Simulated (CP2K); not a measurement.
The O K edge of propanal was computed by TDDFT (CP2K XAS_TDP, aug-cc-pVDZ, TDA) at these levels: PBEh(45%), PBEh(45%) + GW2X and PBEh(60%). The first three lines of O4 (bonded to C) with a strength over 0.0015, energy in eV and strength:

```tsv
run	first	second	third
1	526.40 (0.046)	533.10 (0.003)	533.23 (0.002)
2	531.42 (0.046)	538.11 (0.003)	539.42 (0.002)
3	531.96 (0.052)	539.29 (0.002)	540.04 (0.006)
```

Which run is which?

Run 1: PBEh(45%) (45 % exact exchange). Run 2: PBEh(45%) + GW2X (45 % exact exchange). Run 3: PBEh(60%) (60 % exact exchange). Self-interaction lifts the core level, so the uncorrected lines rise with the share of exact exchange. The GW2X run keeps the spacings of its parent: 6.69 eV between the first two lines in run 2, 6.70 eV in run 1. Its shift is +5.02 eV, since the Kohn–Sham level at this share of exchange lies that far above the quasiparticle level.

Measured cost of the runs behind these results (CP2K, core-level spectrum, C3H6O, 10 atoms, basis aug-cc-pVDZ), all on 2 threads of Arm Neoverse V1, shared host:

| level | runs | wall time |
| --- | --- | --- |
| PBEh(45%), all-electron | 2 | 16 to 56 s each |
| PBEh(60%), all-electron | 1 | 61 s |

[Banner, clock and machine lines of the logs are left out without a mark of their own.]

[Logs are printed without paths, hosts, clocks, repeated set-up lines and the standing remarks that a program may print on its own settings, such as how far it seeks lower states.]

[Hosts, paths, dates, database ids (printed as entryN), source tags and the programs' standing remarks are cut or masked in the printed files.]
